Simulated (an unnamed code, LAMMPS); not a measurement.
# A ladder of settings on aqueous Rb+ and HSO4-, 2.2 mol of salt per kg of water at 360 K (82 atoms), part 2 of 2

Aim: see how far forces, energy, pressure and gap of aqueous Rb+ and HSO4-, 2.2 mol of salt per kg of water at 360 K (82 atoms) move when the settings change, and what each change costs. A setting counts as converged where the r.m.s. difference of forces stays under 1 % of the r.m.s. force.

unnamed code; Kohn-Sham DFT, PBE+D4, PAW (set soft_2), plane waves.

The cell: 29 O, 1 S, 51 H and 1 Rb. The network of contacts between molecules at the start is that of the classical potential that made the cell. The concentration wasn't checked against solubility and may exceed it. The density was typed from a rule of thumb and may lie off the real one at this temperature. Only the Γ point is sampled in the main run, in a cell whose shortest periodic width is 9 Å.

So far. Step 7 (Cutoff 500 eV): Forces differ from the reference by 5.8 meV/Å r.m.s., 0.89 % of their size, within a tolerance of 1 %; the energy by -3.9 meV/atom and the pressure by -0.035 GPa. Step 8 (Changed: accuracy = "medium" and basis.ecutwfc = "250 …): Forces differ from the reference by 156 meV/Å r.m.s., 24 % of their size, far over a tolerance of 1 %; the energy by +713 meV/atom, the pressure by -1.1 GPa and the gap by -0.15 eV.

## (10) The reference in detail

With the settings judged, the reference run is read for its physics.

Length of the force by element:

| element | coordination | atoms | mean length of the force (eV/Å) | spread | least | most |
| --- | --- | --- | --- | --- | --- | --- |
| H | all | 51 | 1.06 | 0.294 | 0.276 | 1.69 |
| O | all | 29 | 0.973 | 0.649 | 0.338 | 2.81 |
| Rb | all | 1 | 0.207 | 0 | 0.207 | 0.207 |
| S | all | 1 | 1.51 | 0 | 1.51 | 1.51 |

Löwdin charges by element (they lack the spilled electrons, 0.035 e an atom on average):

| element | coordination | atoms | mean charge (e) | spread | least | most |
| --- | --- | --- | --- | --- | --- | --- |
| H | all | 51 | 0.388 | 0.0118 | 0.361 | 0.419 |
| O | all | 29 | -0.703 | 0.032 | -0.790 | -0.643 |
| Rb | all | 1 | 0.880 | 0 | 0.880 | 0.880 |
| S | all | 1 | 2.56 | 0 | 2.56 | 2.56 |

States in the cell by windows of 1 eV, zero at the Fermi level; the larger projections on atomic orbitals stand beside the total:

| from (eV) | to (eV) | total | O p | H s |
| --- | --- | --- | --- | --- |
| -14 | -11 | 0.0 | 0.0 | 0.0 |
| -11 | -10 | 2.0 | 1.0 | 0.3 |
| -10 | -9 | 0.0 | 0.0 | 0.0 |
| -9 | -8 | 9.4 | 3.8 | 1.3 |
| -8 | -7 | 16.0 | 9.5 | 3.9 |
| -7 | -6 | 30.5 | 20.9 | 8.0 |
| -6 | -5 | 8.0 | 5.7 | 1.6 |
| -5 | -4 | 8.4 | 6.9 | 0.7 |
| -4 | -3 | 21.9 | 18.1 | 1.6 |
| -3 | -2 | 23.7 | 20.5 | 1.1 |
| -2 | -1 | 30.6 | 29.6 | 0.2 |
| -1 | 0 | 28.1 | 27.6 | 0.1 |
| 0 | 1 | 1.3 | 1.3 | 0.0 |
| 1 | 3 | 0.0 | 0.0 | 0.0 |
| 3 | 4 | 0.2 | 0.0 | 0.1 |
| 4 | 5 | 1.8 | 0.1 | 1.0 |

With fixed occupations the program's Fermi level is the highest filled level; weight inside the gap is the broadening of levels at its edges.

Between -25 and -14 eV lie 60 more states.

The levels nearest the highest filled one (over half full), pooled over k-points and spins:

| level less the highest filled one (eV) | occupation |
| --- | --- |
| -0.600 | 2 |
| -0.554 | 2 |
| -0.503 | 2 |
| -0.396 | 2 |
| -0.168 | 2 |
| 0 | 2 |
| 4.13 | 0 |
| 5.96 | 0 |
| 6.08 | 0 |
| 6.22 | 0 |
| 6.35 | 0 |
| 6.41 | 0 |

Valence density in the ac plane at fractional y = 0.420, with atoms of S and O and H within 0.2 Å of it. It is the smooth field of the valence electrons, not physical close to the nuclei.

Ten steps, logarithmic in the rise over the least value, from '_' (0.0 e/Å³) to '@' (7.2 e/Å³), each cell a mean:
```
____________________..--++++--..____________________
____________________..::----::______________________
__________________..........__________________......
..__________......::::::....______________....::::..
..____....::--::--======--..__________....::----::..
..____::--++++++++++++++--::________..::::--====::..
____..::++##%%##**++++++==::________..::--====--::..
......--++##%%##**==++++==::..______..::::----::....
::------==++++++++**####++--..________....::....::::
++****++--::::--==**%%@@%%++::____________....::--==
%%%%##++::......--**@@@@@@++::______________..::==**
@@@@##==..______::++##%%##==::______________..::==##
####++::..______..::======::..____________..::::--++
====::..__________....::....__________..::--====----
......____....__________..__________..--++****++--..
______..::----::__________________..--**%%@@%%++::..
______..==****==::________________..--**@@@@%%++::__
____..--++##%%**--..________________::==####**--..__
____..--**%%@@##==::..______________..::--==--::____
____..==**%%%%##==::::--::::::..________......______
____..==****++==::--++++++++==::..__________________
____..::----::....::++**##%%**==..__________________
________....______..--++##%%**==..__________________
____________________::==****++--..__________________
```
Columns run along a (9.4 Å), rows up along c (9.4 Å). Atoms in or near the plane, at fractional coordinates: S at (0.37, 0.70), O at (0.43, 0.56), H at (0.10, 0.58), O at (0.81, 0.32), H at (0.87, 0.40), H at (0.49, 0.97), H at (0.41, 0.12).

Electrostatic potential energy in the ac plane at fractional y = 0.420, with atoms of S and O and H within 0.2 Å of it. With pseudopotentials it is smooth inside the atoms' cores, unlike the true potential.

Values in eV, 13 rows by 16 columns, each cell a mean:
```
  5   5   5   5   5   4   3 -14 -15   3   5   5   5   5   5   5
  4   5   5   5   4   3   2   1   1   3   4   4   4   4   4   4
  3   4   5   3   1  -9 -12  -2   2   3   3   3   3  -3  -7   2
  2   3   1 -24 -24 -37 -38 -20   0   3   3   2   2  -3  -6   1
  1  -5  -2 -10 -12 -30 -38 -20   1   4   4   4   4   4   2   1
-26 -32  -9   3   2  -4 -37 -37  -1   5   5   5   5   4   1  -8
-33 -15   2   4   4   3 -12 -14   3   5   5   5   5   2   1  -9
  3   4   3   2   3   4   4   3   4   5   5   6   2 -13 -20   2
  5   4   1 -14  -3   4   4   4   4   4   5   4 -27 -37  -6   4
  5   4  -2 -33 -17   4   4   4   4   4   4   5 -12 -16   3   5
  4   3 -14 -37 -21   3  -4   0   4   5   5   6   5   5   5   5
  4   2 -12  -6   2   2 -22 -22 -19   4   6   6   6   5   5   5
  5   5   4   4   4   4   1 -16 -22   3   5   5   5   5   5   5
```
Columns run along a (9.4 Å; values clipped at the 3rd and 97th percentile), rows up along c (9.4 Å). Atoms in or near the plane, at fractional coordinates: S at (0.37, 0.70), O at (0.43, 0.56), H at (0.10, 0.58), O at (0.81, 0.32), H at (0.87, 0.40), H at (0.49, 0.97), H at (0.41, 0.12).

Mean Löwdin charges: H +0.39, O -0.70, Rb +0.88, S +2.56 e (they miss 1.2 % of the electrons, so they add up to more than the cell's charge). The largest share in the top eV of filled states is O p (99 % of the projected weight), and in the lowest eV of empty states H s (59 % of the projected weight).

## (11) Structure statistics

Bonds and neighbours are counted at the geometry of the runs.

Density 1.26 g/cm³, 10.16 Å³ an atom.

Pair distribution functions g(r), in bins of 0.2 Å:

| r (Å) | total | H-H | H-O | H-Rb | H-S | O-O | O-Rb |
| --- | --- | --- | --- | --- | --- | --- | --- |
| 0.90 | 2.49 | 0.00 | 5.65 | 0.00 | 0.00 | 0.00 | 0.00 |
| 1.10 | 2.54 | 0.00 | 5.75 | 0.00 | 0.00 | 0.00 | 0.00 |
| 1.30 | 0.00 | 0.00 | 0.00 | 0.00 | 0.00 | 0.00 | 0.00 |
| 1.50 | 0.23 | 0.00 | 0.09 | 0.00 | 0.00 | 0.00 | 0.00 |
| 1.70 | 1.51 | 2.67 | 1.10 | 0.00 | 0.00 | 0.00 | 0.00 |
| 1.90 | 0.58 | 0.49 | 0.90 | 0.00 | 0.00 | 0.00 | 0.00 |
| 2.10 | 0.52 | 0.70 | 0.51 | 0.00 | 1.58 | 0.00 | 0.00 |
| 2.30 | 0.73 | 1.06 | 0.52 | 0.00 | 0.00 | 0.71 | 0.00 |
| 2.50 | 0.61 | 1.21 | 0.22 | 0.00 | 0.00 | 0.37 | 0.00 |
| 2.70 | 0.97 | 0.89 | 0.70 | 0.00 | 3.41 | 1.97 | 3.08 |
| 2.90 | 0.91 | 0.81 | 0.79 | 0.81 | 1.57 | 1.50 | 2.72 |
| 3.10 | 1.19 | 0.88 | 1.25 | 2.82 | 0.67 | 1.74 | 2.38 |
| 3.30 | 1.03 | 0.80 | 1.31 | 1.14 | 1.18 | 0.80 | 0.00 |
| 3.50 | 1.08 | 1.08 | 1.19 | 2.10 | 0.56 | 0.71 | 0.94 |
| 3.70 | 1.28 | 1.22 | 1.33 | 2.40 | 0.00 | 1.20 | 0.80 |
| 3.90 | 1.01 | 1.04 | 1.05 | 0.44 | 0.83 | 0.83 | 0.78 |
| 4.10 | 1.06 | 1.10 | 1.02 | 1.16 | 1.59 | 0.99 | 1.38 |
| 4.30 | 1.04 | 1.09 | 1.01 | 1.40 | 1.79 | 0.86 | 0.00 |
| 4.50 | 0.87 | 0.89 | 0.83 | 1.29 | 0.98 | 0.78 | 1.67 |

Bonds by pair of elements; cutoffs follow the first minimum of g(r), held within bounds set by covalent radii, and pairs that aren't listed don't count as bonded:

| pair A-B | cutoff (Å) | bonds | mean length (Å) | spread (Å) | shortest (Å) | B about A | A about B |
| --- | --- | --- | --- | --- | --- | --- | --- |
| H-O | 1.21 | 51 | 1 | 0.001 | 1 | 1 | 1.76 |
| O-Rb | 3.35 | 6 | 2.90 | 0.161 | 2.7 | 0.207 | 6 |
| O-S | 1.93 | 4 | 1.45 | 0.039 | 1.42 | 0.138 | 4 |

The cutoff for O-Rb falls short of the minimum of g(r), so counts run low and odd coordinations can be artefacts.

How many atoms have how many bonded neighbours:

| element | mean | 1 | 2 | 3 | 4 | 6 |
| --- | --- | --- | --- | --- | --- | --- |
| H | 1 | 51 | 0 | 0 | 0 | 0 |
| O | 2.10 | 3 | 20 | 6 | 0 | 0 |
| Rb | 6 | 0 | 0 | 0 | 0 | 1 |
| S | 4 | 0 | 0 | 0 | 1 | 0 |

Hydrogen bonds between water molecules (O–O under 3.5 Å, H–O···O angle under 30°):

| hydrogen bonds to other water | molecules |
| --- | --- |
| 0 | 1 |
| 1 | 1 |
| 2 | 4 |
| 3 | 14 |
| 4 | 4 |
| 5 | 1 |

First shells of the ions:

| ion | count | shell | mean number |
| --- | --- | --- | --- |
| Rb | 1 | water O within 3.8 A | 8 |

The 25 water molecules hold 2.88 hydrogen bonds each to other water on average, with a mean O–O distance of 2.87 Å. Ion shells in this frame: Rb 8.0 (water O within 3.8 Å).

The surroundings of O79, picked at random, nearest first, numbered as they follow in the input and with coordinates relative to it.

| atom | x | y | z | distance (Å) | bonds | Löwdin charge (e) | Fx | Fy | Fz (eV/Å) |
| --- | --- | --- | --- | --- | --- | --- | --- | --- | --- |
| O79 | 0.00 | 0.00 | 0.00 | 0.00 | 2 | -0.71 | -0.05 | 0.32 | -0.10 |
| H81 | -0.19 | -0.63 | -0.75 | 1.00 | 1 | 0.38 | -0.06 | 0.47 | -0.04 |
| H80 | -0.49 | 0.86 | -0.15 | 1.00 | 1 | 0.37 | -0.16 | -0.98 | -0.15 |
| H35 | -0.40 | -1.15 | 1.21 | 1.71 | 1 | 0.38 | 0.18 | -0.21 | 0.00 |
| H32 | 0.80 | 1.82 | 1.35 | 2.40 | 1 | 0.39 | 1.20 | -0.47 | 1.09 |
| O34 | -0.56 | -1.95 | 1.78 | 2.70 | 2 | -0.72 | 0.00 | -0.47 | 0.05 |
| O22 | -1.37 | 2.41 | -0.38 | 2.80 | 2 | -0.66 | -0.25 | 0.00 | 0.27 |
| O61 | -0.47 | -1.87 | -2.06 | 2.82 | 2 | -0.70 | 0.31 | 0.21 | 0.02 |
| H36 | 0.28 | -2.48 | 1.86 | 3.12 | 1 | 0.36 | -0.36 | 0.82 | 0.42 |
| O31 | 1.31 | 1.78 | 2.21 | 3.13 | 2 | -0.69 | -0.85 | 0.54 | 0.08 |
| H53 | 1.92 | 1.53 | -1.95 | 3.13 | 1 | 0.39 | 0.90 | -0.27 | -0.71 |
| H33 | 2.02 | 1.08 | 2.15 | 3.15 | 1 | 0.38 | -0.84 | 0.50 | -1.01 |
| H62 | -1.25 | -2.38 | -1.69 | 3.18 | 1 | 0.39 | 0.01 | 0.63 | -0.44 |
| H24 | -0.79 | 3.08 | 0.10 | 3.18 | 1 | 0.38 | -1.27 | 0.29 | 0.19 |

The column of bonds counts only the pairs H-O within 1.21 Å, O-Rb within 3.35 Å, O-S within 1.93 Å; other neighbours, such as metal atoms beside each other in a compound, aren't counted, and periodic images can show an atom twice.

## (12) Results

* free energy per atom: -261.5342 eV/atom
* pressure: -0.9667 GPa
* r.m.s. force component: 0.6477 eV/Å
* gap (highest filled to lowest empty level): 4.13 eV
* wall time of the 6 DFT runs: 6.5 min

**Reading.** Tightening the reference moves its forces by 0.89 % with a cutoff of 500 eV and 1.1 % with the k-mesh 2×2×2, so it isn't converged in k-sampling. Of the other numerical variants, accuracy = "medium" and basis.ecutwfc = "250 eV" (24 %) lies over 1 %. The change to functional PBE0+D4 moves the forces by 374 meV/Å r.m.s. (58 %). The gap changes by +2.66 eV with PBE0 (besides, the parameters of the dispersion term change with the functional).

Filled and empty levels are parted by 4.13 eV (at Γ alone); a semilocal functional tends to put such gaps too low. In a disordered cell it changes from sample to sample and from frame to frame. The 25 water molecules hold 2.88 hydrogen bonds each to other water on average, with a mean O–O distance of 2.87 Å.

What to keep in mind: In the spin-polarised runs the search for a state of lower energy was switched off. The force components of 0.65 eV/Å r.m.s. hold both thermal displacement and the mismatch between the potential that made the cell and DFT, above all in bond lengths inside molecules. The pressure of a single frame lacks the kinetic term. Charged cells carry a uniform neutralising background, with no correction for images.

Wall times in the study that this comes from, which may hold more runs than are used here (RbH51SO29, 82 atoms), on shared hosts:

| program | run | level | charge | k-mesh | cutoff | hardware | wall time |
| --- | --- | --- | --- | --- | --- | --- | --- |
| unnamed code | SCF and DOS | PBE+D4 | 0 | 1×1×1 | 420 eV | 4 threads of Arm Neoverse N1 | 23 s |
| unnamed code | SCF and DOS | PBE+D4 | 0 | 2×2×2 | 420 eV | 4 threads of Arm Neoverse N1 | 1.8 min |
| unnamed code | SCF and DOS | PBE+D4, spin-polarised | -1 | 1×1×1 | 420 eV | 4 threads of Arm Neoverse N1 | 31 s |
| unnamed code | SCF and DOS | PBE0+D4 | 0 | 1×1×1 | 420 eV | 4 threads of Arm Neoverse N1 | 3.1 min |
| unnamed code | SCF and DOS | PBE+D4 | 0 | 1×1×1 | 500 eV | 4 threads of Arm Neoverse N1 | 26 s |
| unnamed code | SCF and DOS (altered settings) | PBE+D4 | 0 | 1×1×1 | 250 eV | 4 threads of Arm Neoverse N1 | 14 s |

[Logs are printed without paths, hosts, clocks, repeated set-up lines and the standing remarks that a program may print on its own settings, such as how far it seeks lower states.]

[Hosts, paths, dates, database ids (printed as entryN), source tags and the programs' standing remarks are cut or masked in the printed files.]
